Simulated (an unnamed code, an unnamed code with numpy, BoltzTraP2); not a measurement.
# NaCuBr2 (invented, CuAu-ordered zincblende type): band edges, effective masses and transport, part 3 of 3

Aim: where do the bands of NaCuBr2 (invented, CuAu-ordered zincblende type) have their extrema, how heavy are electrons and holes, and what Seebeck coefficient follows?

unnamed code; DFT PBE, scalar-relativistic, plane waves, PAW.

So far, gap on the ground-state mesh (eV): step 2 (a first look on a coarse mesh) 1.20; step 3 (relaxing cell and atoms) 1.27; step 4 (relaxing cell and atoms, k-mesh 6×6×6, smearing width 0.02 eV) 1.27; step 7 (k-mesh 6×6×6, smearing width 0.01 eV, other band count) 1.27.

### Step 8. Transport from the interpolated bands

Boltzmann transport with one relaxation time: doping only moves the chemical potential, and τ drops out of the Seebeck and Hall coefficients.

This step: DFT PBE, scalar-relativistic, plane waves, PAW (unnamed code with numpy post-processing).

This step gave:

```yaml
hole_density_of_states_mass_at_300_k: 10.9 m_e, all valleys
electron_density_of_states_mass_at_300_k: 0.3 m_e, all valleys; rough where light
gap_used: 1.272 eV
```

Rigid bands, constant relaxation time; rows that the mesh does not resolve are left out; y agrees with x. Transport, by row, the first 40 of 47 rows:

| T (K) | doping (cm^-3, + holes) | mu - E_VBM (eV) | S x (uV/K) | S z (uV/K) | sigma/tau x (1/(Ω m s)) | sigma/tau z (1/(Ω m s)) | kappa_e/tau x (W/(m K s)) | kappa_e/tau z (W/(m K s)) | S² sigma/tau x (W/(m K² s)) | S² sigma/tau z (W/(m K² s)) | R_H, B along z (cm³/C) | Lorenz number (1e-8 V²/K²) | conductivity mass (m_e) | minority/majority carriers | mean S with tau ~ 1/DOS (uV/K) |
| --- | --- | --- | --- | --- | --- | --- | --- | --- | --- | --- | --- | --- | --- | --- | --- |
| 300 | -1.00e21 | 2.16 | -11.8 | -11.5 | 5.40e19 | 5.08e19 | 3.94e14 | 3.70e14 | 7.56e9 | 6.75e9 | -0.00598 | 2.43 | 0.532 | 4.60e-37 | -1.1 |
| 300 | -3.00e20 | 1.733 | -23.1 | -23.1 | 2.08e19 | 1.98e19 | 1.51e14 | 1.44e14 | 1.11e10 | 1.05e10 | -0.0206 | 2.42 | 0.413 | 2.30e-29 | -9.4 |
| 300 | -1.00e20 | 1.511 | -44.4 | -44.4 | 8.01e18 | 7.55e18 | 5.66e13 | 5.33e13 | 1.58e10 | 1.49e10 | -0.0623 | 2.35 | 0.359 | 3.80e-25 | -23.5 |
| 300 | -3.00e19 | 1.38 | -90 | -90.1 | 2.63e18 | 2.47e18 | 1.72e13 | 1.62e13 | 2.13e10 | 2.01e10 | -0.208 | 2.18 | 0.328 | 2.00e-22 | -58.1 |
| 300 | -1.00e19 | 1.315 | -156.6 | -156.4 | 9.08e17 | 8.54e17 | 5.47e12 | 5.16e12 | 2.23e10 | 2.09e10 | -0.625 | 2.01 | 0.317 | 7.20e-21 | -114.9 |
| 300 | -3.00e18 | 1.27 | -247.7 | -247.2 | 2.77e17 | 2.61e17 | 1.58e12 | 1.49e12 | 1.70e10 | 1.59e10 | -2.08 | 1.91 | 0.311 | 1.40e-19 | -202.5 |
| 300 | -1.00e18 | 1.238 | -338.3 | -337.9 | 9.28e16 | 8.75e16 | 5.21e11 | 4.90e11 | 1.06e10 | 9.99e9 | -6.25 | 1.87 | 0.31 | 1.50e-18 | -291.8 |
| 300 | -1.00e17 | 1.176 | -534.9 | -534.5 | 9.31e15 | 8.77e15 | 5.17e10 | 4.86e10 | 2.66e9 | 2.51e9 | -62.5 | 1.85 | 0.309 | 1.60e-16 | -487.7 |
| 300 | 1.00e17 | 0.2355 | 984.6 | 960.1 | 9.43e14 | 9.97e13 | 4.57e9 | 5.76e8 | 9.14e8 | 91900000 | 39.7 | 1.63 | 4.26 | 1.60e-16 | 947.7 |
| 300 | 1.00e18 | 0.1759 | 786.2 | 761.7 | 9.43e15 | 9.97e14 | 4.57e10 | 5.76e9 | 5.83e9 | 5.79e8 | 3.97 | 1.63 | 4.26 | 1.60e-18 | 749.3 |
| 300 | 3.00e18 | 0.1475 | 691.5 | 667.1 | 2.83e16 | 2.99e15 | 1.37e11 | 1.73e10 | 1.35e10 | 1.33e9 | 1.32 | 1.63 | 4.26 | 1.80e-19 | 654.6 |
| 300 | 1.00e19 | 0.1163 | 587.8 | 563.5 | 9.43e16 | 9.96e15 | 4.57e11 | 5.77e10 | 3.26e10 | 3.16e9 | 0.397 | 1.63 | 4.26 | 1.60e-20 | 551 |
| 300 | 3.00e19 | 0.0877 | 493.2 | 469.2 | 2.83e17 | 2.98e16 | 1.37e12 | 1.73e11 | 6.88e10 | 6.55e9 | 0.132 | 1.64 | 4.26 | 1.70e-21 | 456.5 |
| 300 | 1.00e20 | 0.0558 | 389.8 | 366.8 | 9.42e17 | 9.81e16 | 4.60e12 | 5.79e11 | 1.43e11 | 1.32e10 | 0.0393 | 1.64 | 4.27 | 1.50e-22 | 353.3 |
| 300 | 3.00e20 | 0.0252 | 296.1 | 276.2 | 2.82e18 | 2.85e17 | 1.40e13 | 1.75e12 | 2.47e11 | 2.18e10 | 0.0128 | 1.67 | 4.28 | 1.60e-23 | 260.3 |
| 300 | 1.00e21 | -0.0135 | 196 | 187.9 | 9.30e18 | 8.69e17 | 4.85e13 | 5.92e12 | 3.57e11 | 3.07e10 | 0.0036 | 1.76 | 4.34 | 1.00e-24 | 161.7 |
| 600 | -1.00e21 | 2.156 | -23.9 | -22.7 | 5.38e19 | 5.04e19 | 7.79e14 | 7.27e14 | 3.08e10 | 2.59e10 | -0.00599 | 2.41 | 0.535 | 1.90e-18 | -3.1 |
| 600 | -3.00e20 | 1.727 | -46.2 | -46.4 | 2.06e19 | 1.96e19 | 2.90e14 | 2.75e14 | 4.39e10 | 4.22e10 | -0.0207 | 2.34 | 0.417 | 2.50e-14 | -19.6 |
| 600 | -1.00e20 | 1.5 | -85.5 | -86 | 7.86e18 | 7.41e18 | 1.03e14 | 9.77e13 | 5.75e10 | 5.49e10 | -0.0624 | 2.19 | 0.366 | 6.10e-12 | -49.9 |
| 600 | -3.00e19 | 1.359 | -156 | -156.3 | 2.54e18 | 2.39e18 | 3.04e13 | 2.87e13 | 6.17e10 | 5.83e10 | -0.209 | 2 | 0.34 | 3.10e-10 | -111.5 |
| 600 | -1.00e19 | 1.276 | -238.1 | -238.3 | 8.68e17 | 8.17e17 | 9.89e12 | 9.34e12 | 4.93e10 | 4.64e10 | -0.626 | 1.9 | 0.331 | 4.70e-9 | -188.8 |
| 600 | -3.00e18 | 1.204 | -337 | -337.1 | 2.63e17 | 2.48e17 | 2.93e12 | 2.77e12 | 2.99e10 | 2.81e10 | -2.09 | 1.86 | 0.328 | 6.30e-8 | -285.8 |
| 600 | -1.00e18 | 1.144 | -430.2 | -430.3 | 8.80e16 | 8.28e16 | 9.73e11 | 9.19e11 | 1.63e10 | 1.53e10 | -6.26 | 1.84 | 0.327 | 6.00e-7 | -378.4 |
| 600 | -1.00e17 | 1.024 | -628 | -628 | 8.81e15 | 8.29e15 | 9.73e10 | 9.18e10 | 3.48e9 | 3.27e9 | -62.6 | 1.84 | 0.326 | 6.10e-5 | -575.9 |
| 600 | 1.00e17 | 0.522 | 1057 | 1037 | 8.41e14 | 8.26e13 | 9.03e9 | 2.49e9 | 9.39e8 | 88800000 | 28.6 | 1.94 | 4.79 | 6.10e-5 | 691.4 |
| 600 | 1.00e18 | 0.403 | 859.8 | 853.7 | 8.41e15 | 8.21e14 | 6.99e10 | 5.89e9 | 6.21e9 | 5.98e8 | 2.91 | 1.38 | 4.79 | 6.10e-7 | 825.1 |
| 600 | 3.00e18 | 0.3462 | 765.1 | 759.2 | 2.52e16 | 2.46e15 | 2.09e11 | 1.72e10 | 1.48e10 | 1.42e9 | 0.969 | 1.37 | 4.79 | 6.80e-8 | 733.8 |
| 600 | 1.00e19 | 0.2839 | 661.4 | 655.5 | 8.40e16 | 8.20e15 | 6.97e11 | 5.70e10 | 3.68e10 | 3.53e9 | 0.291 | 1.37 | 4.8 | 6.10e-9 | 630.4 |
| 600 | 3.00e19 | 0.2269 | 566.7 | 560.9 | 2.52e17 | 2.46e16 | 2.09e12 | 1.71e11 | 8.10e10 | 7.74e9 | 0.0967 | 1.37 | 4.8 | 6.80e-10 | 535.9 |
| 600 | 1.00e20 | 0.1641 | 463.1 | 457.4 | 8.39e17 | 8.18e16 | 6.97e12 | 5.66e11 | 1.80e11 | 1.71e10 | 0.0289 | 1.37 | 4.8 | 6.00e-11 | 432.4 |
| 600 | 3.00e20 | 0.1057 | 368.9 | 363.6 | 2.51e18 | 2.44e17 | 2.09e13 | 1.68e12 | 3.41e11 | 3.22e10 | 0.00948 | 1.38 | 4.82 | 6.50e-12 | 338.6 |
| 600 | 1.00e21 | 0.0379 | 266.5 | 262.3 | 8.25e18 | 7.98e17 | 6.99e13 | 5.31e12 | 5.86e11 | 5.49e10 | 0.0027 | 1.4 | 4.89 | 5.30e-13 | 237.9 |
| 900 | -3.00e20 | 1.716 | -68.5 | -68.6 | 2.03e19 | 1.93e19 | 4.12e14 | 3.89e14 | 9.52e10 | 9.08e10 | -0.0207 | 2.25 | 0.423 | 3.50e-9 | -31.4 |
| 900 | -1.00e20 | 1.482 | -121.3 | -121.9 | 7.64e18 | 7.22e18 | 1.43e14 | 1.35e14 | 1.12e11 | 1.07e11 | -0.0626 | 2.07 | 0.376 | 2.10e-7 | -76.2 |
| 900 | -3.00e19 | 1.323 | -203.3 | -203.9 | 2.44e18 | 2.30e18 | 4.22e13 | 3.99e13 | 1.01e11 | 9.55e10 | -0.209 | 1.93 | 0.354 | 5.50e-6 | -152.4 |
| 900 | -1.00e19 | 1.217 | -290.6 | -291.1 | 8.29e17 | 7.81e17 | 1.39e13 | 1.32e13 | 7.00e10 | 6.62e10 | -0.628 | 1.87 | 0.347 | 6.50e-5 | -237.1 |
| 900 | -3.00e18 | 1.116 | -391.4 | -391.9 | 2.51e17 | 2.36e17 | 4.21e12 | 3.94e12 | 3.84e10 | 3.63e10 | -2.09 | 1.86 | 0.344 | 8.00e-4 | -337 |
| 900 | -1.00e18 | 1.029 | -483.7 | -485.1 | 8.44e16 | 7.94e16 | 1.55e12 | 1.33e12 | 1.97e10 | 1.87e10 | -6.22 | 1.99 | 0.343 | 0.0073 | -430 |
| 900 | -1.00e17 | 0.8806 | -596.7 | -643.9 | 1.29e16 | 1.19e16 | 1.27e12 | 2.94e11 | 4.61e9 | 4.92e9 | -39.5 | 8.33 | - | 0.33 | -593.4 |
| 900 | 1.00e17 | 0.7953 | -363.1 | -698.1 | 5.31e15 | 4.05e15 | 2.66e12 | 3.54e11 | 7.00e8 | 1.97e9 | -77.5 | 43 | - | 0.33 | -686.2 |

Mean of the diagonal. The Seebeck coefficient by p-type doping:

| p-type doping (cm^-3) | 300 K (μV/K) | 600 K (μV/K) | 900 K (μV/K) |
| --- | --- | --- | --- |
| 1.0e17 | 976 | 1050 | -475 |
| 1.0e18 | 778 | 858 | 522 |
| 3.0e18 | 683 | 763 | 729 |
| 1.0e19 | 580 | 659 | 682 |
| 3.0e19 | 485 | 565 | 593 |
| 1.0e20 | 382 | 461 | 490 |
| 3.0e20 | 290 | 367 | 395 |
| 1.0e21 | 193 | 265 | 291 |

The density of states has structure finer than the step of the table below, so its rows give means over 0.2 eV, whole bins alone (the curve runs from -1.5 to 2.76 eV). Peaks (eV: height): -0.90: 35.0, -0.80: 15.0, -0.70: 18.4, -0.58: 12.8, -0.20: 11.7.

Table of density of states by energy, zero at the valence-band maximum; means over each step:

```csv
energy (eV),density of states (states/eV/cell)
-1.2,0
-1.0,3.74
-0.8,15.3
-0.6,10.1
-0.4,7.82
-0.2,10.3
0.0,2.74
0.2,0
0.4,0
0.6,0
0.8,0
1.0,0
1.2,0.00200
1.4,0.0508
1.6,0.0989
1.8,0.147
2.0,0.206
2.2,0.269
2.4,0.353
2.6,0.468
```

The hot, lightly doped rows show conduction by both carriers. Its onset is set by the gap, which a semilocal level does not get right.

Settings: bands on 14×14×10 points, 1392 star functions (5 a point), sums on 81×81×55; no shift of the gap.

The thermal density-of-states mass of electrons, 0.3 mₑ, agrees with 0.29 mₑ from the curvature and the valley count.

### Step 9. The same bands in BoltzTraP2

A public code on the same bands checks the own sums.

This step: DFT PBE, scalar-relativistic, plane waves, PAW; rigid bands, constant relaxation time (BoltzTraP2 26.3.1).

The run is started by

```bash
> btp2 -vv -n 2 interpolate -m 5 -e -0.1 -E 0.1 boltztrap.boltztrap
> btp2 -vv -n 2 integrate interpolation.bt2 200:900:200
```

Numbers of over 12 decimals in the logs are rounded to 6 here.

The log of the run:

```text
[... loader messages cut ...]
INFO    │ successfully loaded a VASP calculation
INFO    │ Fermi energy: 0.154349
INFO    │ Number of independent second-order linear response tensors: 2
INFO    │ Nvalence (before BANDANA) = 42.0
INFO    │ BANDANA output
INFO    │ 16 0.096604 0.100611 True
INFO    │ 17 0.098248 0.108256 True
INFO    │ 18 0.098324 0.130888 True
INFO    │ 19 0.108913 0.130976 True
INFO    │ 20 0.111575 0.130976 True
INFO    │ 21 0.177720 0.315560 True
INFO    │ Nvalence (after BANDANA chops off low and high lying bands) = 10.0
INFO    │ there are 216 irreducible k points in the input
INFO    │ 1080 irreducible k points have been requested
INFO    │ 16 unique rotations
INFO    │ 17280 total k points in the sphere
INFO    │ 1309 irreducible k points have been generated
INFO    │ the interpolation took 0.148 s
INFO    │ about to save the results to <dir>
INFO    │ saving the results took 0.0412 s
INFO    │ successfully loaded a BT2 calculation
INFO    │ Fermi energy: 0.154349
INFO    │ sucessfully loaded interpolation.bt2
INFO    │ rebuilding the bands took 0.192 s
INFO    │ computing the DOS took 0.0959 s
INFO    │ smoothing the DOS took 0.000937 s
INFO    │ Temperatures: [200. 400. 600. 800.]
INFO    │ Fermi level from DFT: 0.154349
INFO    │ Refined Fermi level: 0.154256
INFO    │ Intrinsic chemical potential for each T: [0.15425616 0.15425616 0.15425616 0.15425616]
INFO    │ Chemical potentials: [0.11975617 0.12007269 0.1203892  0.12070571 0.12102223 0.12133874
INFO    │  ...
INFO    │ computing the FD moments took 0.181 s
INFO    │ trace output file: interpolation.trace
INFO    │ conductivity/seebeck output file: interpolation.condtens
INFO    │ Hall coefficient output file: interpolation.halltens
INFO    │ JSON output file: interpolation.btj
```

Run time: 3.8 s. Hardware: 2 threads of Arm Neoverse V2, shared host; peak memory 0.6 GiB.

Resolved: 1.6 or more steps of the interpolation mesh to the thermal or Fermi wavevector, and some 400 points in the thermal shell; interpolated between the rows of .condtens and .halltens to the stated doping; y agrees with x. Transport, by row, the first 40 of 48 rows:

| T (K) | doping (cm^-3, + holes) | mu - E_VBM (eV) | S x (uV/K) | S z (uV/K) | sigma/tau x (1/(Ω m s)) | sigma/tau z (1/(Ω m s)) | kappa_e/tau x (W/(m K s)) | kappa_e/tau z (W/(m K s)) | R_H xyz, B along z (cm³/C) | resolved by the mesh |
| --- | --- | --- | --- | --- | --- | --- | --- | --- | --- | --- |
| 200 | -1.00e21 | 2.161 | -8.1 | -2.1 | 5.51e19 | 5.10e19 | 2.55e14 | 2.40e14 | -0.00593 | no |
| 200 | -3.00e20 | 1.733 | -7.4 | -7.7 | 2.23e19 | 2.08e19 | 9.91e13 | 1.00e14 | -0.0193 | no |
| 200 | -1.00e20 | 1.513 | -36.4 | -32.3 | 7.70e18 | 7.50e18 | 3.72e13 | 3.53e13 | -0.0644 | no |
| 200 | -3.00e19 | 1.384 | -50.2 | -45.6 | 2.75e18 | 2.39e18 | 1.19e13 | 1.17e13 | -0.2 | no |
| 200 | -1.00e19 | 1.323 | -113.8 | -116.6 | 8.79e17 | 8.55e17 | 4.24e12 | 3.72e12 | -0.655 | no |
| 200 | -1.00e18 | 1.262 | -296.6 | -274.4 | 9.27e16 | 9.61e16 | 2.94e11 | 3.71e11 | -6.36 | no |
| 200 | 1.00e18 | 0.1076 | 739.4 | 700 | 9.76e15 | 1.19e15 | 3.24e10 | 3.60e9 | 4.3 | yes |
| 200 | 1.00e19 | 0.0678 | 541.2 | 501.8 | 9.76e16 | 1.19e16 | 3.26e11 | 3.63e10 | 0.43 | yes |
| 200 | 3.00e19 | 0.0486 | 446.8 | 407.6 | 2.93e17 | 3.54e16 | 9.81e11 | 1.09e11 | 0.143 | yes |
| 200 | 1.00e20 | 0.0269 | 343.9 | 305.2 | 9.76e17 | 1.15e17 | 3.29e12 | 3.65e11 | 0.0429 | yes |
| 200 | 3.00e20 | 0.0054 | 251.5 | 214.5 | 2.92e18 | 3.28e17 | 1.00e13 | 1.11e12 | 0.0141 | yes |
| 200 | 1.00e21 | -0.0245 | 154.6 | 127.1 | 9.67e18 | 9.21e17 | 3.51e13 | 3.92e12 | 0.00385 | yes |
| 400 | -1.00e21 | 2.159 | -16.4 | -15.3 | 5.39e19 | 5.03e19 | 5.25e14 | 4.96e14 | -0.006 | yes |
| 400 | -3.00e20 | 1.731 | -28.3 | -28.1 | 2.11e19 | 2.02e19 | 1.94e14 | 1.84e14 | -0.0203 | no |
| 400 | -1.00e20 | 1.509 | -58.8 | -59.7 | 7.81e18 | 7.48e18 | 7.50e13 | 7.02e13 | -0.0636 | no |
| 400 | -3.00e19 | 1.375 | -114.6 | -115 | 2.63e18 | 2.40e18 | 2.16e13 | 2.10e13 | -0.206 | no |
| 400 | -1.00e19 | 1.305 | -190.4 | -186.6 | 8.95e17 | 8.41e17 | 6.97e12 | 6.67e12 | -0.625 | no |
| 400 | -1.00e18 | 1.21 | -378.5 | -371.5 | 9.06e16 | 8.72e16 | 6.63e11 | 6.57e11 | -6.28 | no |
| 400 | 1.00e18 | 0.2487 | 816.9 | 809.1 | 9.12e15 | 9.10e14 | 5.73e10 | 6.62e9 | 3.54 | yes |
| 400 | 1.00e19 | 0.1692 | 618.6 | 610.8 | 9.12e16 | 9.09e15 | 5.76e11 | 6.63e10 | 0.354 | yes |
| 400 | 3.00e19 | 0.1312 | 524 | 516.5 | 2.73e17 | 2.72e16 | 1.73e12 | 1.99e11 | 0.118 | yes |
| 400 | 1.00e20 | 0.089 | 420.6 | 413.7 | 9.10e17 | 9.03e16 | 5.78e12 | 6.61e11 | 0.0351 | yes |
| 400 | 3.00e20 | 0.0492 | 326.7 | 322 | 2.72e18 | 2.67e17 | 1.74e13 | 1.97e12 | 0.0115 | yes |
| 400 | 1.00e21 | 0.001 | 226.1 | 228.1 | 8.92e18 | 8.51e17 | 5.92e13 | 6.38e12 | 0.00329 | yes |
| 600 | -1.00e21 | 2.156 | -24 | -23 | 5.38e19 | 5.04e19 | 7.79e14 | 7.30e14 | -0.00599 | yes |
| 600 | -3.00e20 | 1.726 | -45.1 | -44.9 | 2.07e19 | 1.98e19 | 2.89e14 | 2.73e14 | -0.0206 | yes |
| 600 | -1.00e20 | 1.501 | -86 | -87 | 7.81e18 | 7.43e18 | 1.05e14 | 9.78e13 | -0.0628 | no |
| 600 | -3.00e19 | 1.359 | -155.5 | -157.2 | 2.55e18 | 2.37e18 | 3.03e13 | 2.89e13 | -0.208 | no |
| 600 | -1.00e19 | 1.276 | -238.5 | -237.6 | 8.70e17 | 8.14e17 | 9.81e12 | 9.49e12 | -0.624 | yes |
| 600 | -1.00e18 | 1.145 | -431.1 | -428.5 | 8.80e16 | 8.30e16 | 9.61e11 | 9.39e11 | -6.26 | yes |
| 600 | 1.00e18 | 0.403 | 859.5 | 853.9 | 8.40e15 | 8.21e14 | 6.98e10 | 5.74e9 | 2.9 | yes |
| 600 | 1.00e19 | 0.2839 | 661.1 | 655.6 | 8.40e16 | 8.20e15 | 6.99e11 | 5.68e10 | 0.289 | yes |
| 600 | 3.00e19 | 0.2269 | 566.5 | 561 | 2.52e17 | 2.46e16 | 2.10e12 | 1.70e11 | 0.0963 | yes |
| 600 | 1.00e20 | 0.1641 | 462.9 | 457.5 | 8.39e17 | 8.18e16 | 7.00e12 | 5.65e11 | 0.0288 | yes |
| 600 | 3.00e20 | 0.1057 | 368.6 | 363.6 | 2.51e18 | 2.44e17 | 2.10e13 | 1.67e12 | 0.00945 | yes |
| 600 | 1.00e21 | 0.0379 | 266.4 | 262.2 | 8.24e18 | 7.99e17 | 7.01e13 | 5.30e12 | 0.00269 | yes |
| 800 | -1.00e21 | 2.151 | -31.9 | -30.4 | 5.35e19 | 5.01e19 | 1.02e15 | 9.49e14 | -0.00599 | yes |
| 800 | -3.00e20 | 1.72 | -60.7 | -60.4 | 2.04e19 | 1.95e19 | 3.73e14 | 3.53e14 | -0.0206 | yes |
| 800 | -1.00e20 | 1.49 | -110.4 | -111.4 | 7.70e18 | 7.31e18 | 1.31e14 | 1.23e14 | -0.0627 | no |
| 800 | -3.00e19 | 1.337 | -188.7 | -190.4 | 2.48e18 | 2.32e18 | 3.85e13 | 3.64e13 | -0.208 | yes |

Where its mesh resolves the carriers it lies within 2 µV/K of the own sums, in the mean over directions.

### Step 10. Transport again, with the gap or the interpolation changed

Another number of star functions tests whether the interpolation has settled.

This step: DFT PBE, scalar-relativistic, plane waves, PAW (unnamed code with numpy post-processing).

Numbers from this step:

| Quantity | Value |
| --- | --- |
| electron density-of-states mass at 300 K | 0.302 m_e, all valleys; rough where light |

Mean of the diagonal. Table of Seebeck coefficient by n-type doping:

| n-type doping (cm^-3) | 300 K (μV/K) | 600 K (μV/K) | 900 K (μV/K) |
| --- | --- | --- | --- |
| 1.0e17 | -535 | -628 | -612 |
| 1.0e18 | -338 | -430 | -484 |
| 3.0e18 | -248 | -337 | -392 |
| 1.0e19 | - | -238 | -291 |
| 3.0e19 | - | -156 | -203 |
| 1.0e20 | -44.6 | -85.7 | -122 |
| 3.0e20 | -22.5 | -46.1 | -68.5 |
| 1.0e21 | -12.7 | -23.5 | - |

Mean of the diagonal. Seebeck coefficient against p-type doping:

| p-type doping (cm^-3) | 300 K (μV/K) | 600 K (μV/K) | 900 K (μV/K) |
| --- | --- | --- | --- |
| 1.0e17 | 976 | 1050 | -474 |
| 1.0e18 | 778 | 858 | 522 |
| 3.0e18 | 683 | 763 | 729 |
| 1.0e19 | 579 | 659 | 682 |
| 3.0e19 | 485 | 565 | 593 |
| 1.0e20 | 382 | 461 | 489 |
| 3.0e20 | 289 | 367 | 395 |
| 1.0e21 | 193 | 265 | 291 |

The hot, lightly doped rows show conduction by both carriers. Its onset is set by the gap, which a semilocal level does not get right.

Settings: bands on 14×14×10 points, 592 star functions (2 a point), sums on 60×60×42; no shift of the gap.

For p-type 1e18 cm⁻³ at 900 K the Seebeck coefficient goes from 522 to 522 µV/K.

### Step 11. Results

- gap: 1.272 eV, direct
- valence-band maximum: Γ
- conduction-band minimum: Γ
- electron masses (mₑ): 0.286, 0.286, 0.306
- hole masses along [100], from the top branch down (mₑ): 6.52, 0.172
- hole masses along [001], from the top branch down (mₑ): 14, 14, 1.01
- Seebeck coefficient at 300 K, n-type 1e19 cm⁻³ (x, y, z): -157, -157, -156 µV/K
- Seebeck coefficient at 300 K, p-type 1e19 cm⁻³ (x, y, z): 588, 588, 564 µV/K

**Reading.** NaCuBr2 (invented, CuAu-ordered zincblende type) has a direct gap of 1.27 eV at this level, from Γ to Γ, with conductivity masses of 0.29 mₑ (from the curvature) for electrons and 4.3 mₑ (thermal average) for holes. The conduction valley is nearly isotropic. The valence top is 2-fold degenerate, so holes have several branches whose masses depend on direction. At 1e20 cm⁻³ and 300 K the power factor over τ is larger for holes, by a factor of 6.4; equal relaxation times are assumed, which favours heavy bands. At low doping and high temperature, carriers excited across this gap cut the Seebeck coefficient and raise the Lorenz number. BoltzTraP2 and the finer own interpolation differ by 0 µV/K in the median over 10 shared points, 1 at most. Between 1e17 and 1e18 cm⁻³ the Seebeck coefficient of holes falls by 198 µV/K, the (k/e) ln 10 = 198 µV/K a decade of a non-degenerate gas. Holes this heavy tend to trap themselves as small polarons, for which band transport fails. Semilocal functionals usually give gaps that are too small, and light masses that are too light along with them. Spin–orbit coupling is left out, which can shift and split bands of the heavier elements. The structure was built on a prototype and is not known to exist; its stability against other structures was not tested.

[Launcher and loader lines and one remark on files are left out of these logs.]

[Logs are printed without paths, hosts, clocks, repeated set-up lines and the standing remarks that a program may print on its own settings, such as how far it seeks lower states.]

[Hosts, paths, dates, database ids (printed as entryN), source tags and the programs' standing remarks are cut or masked in the printed files.]
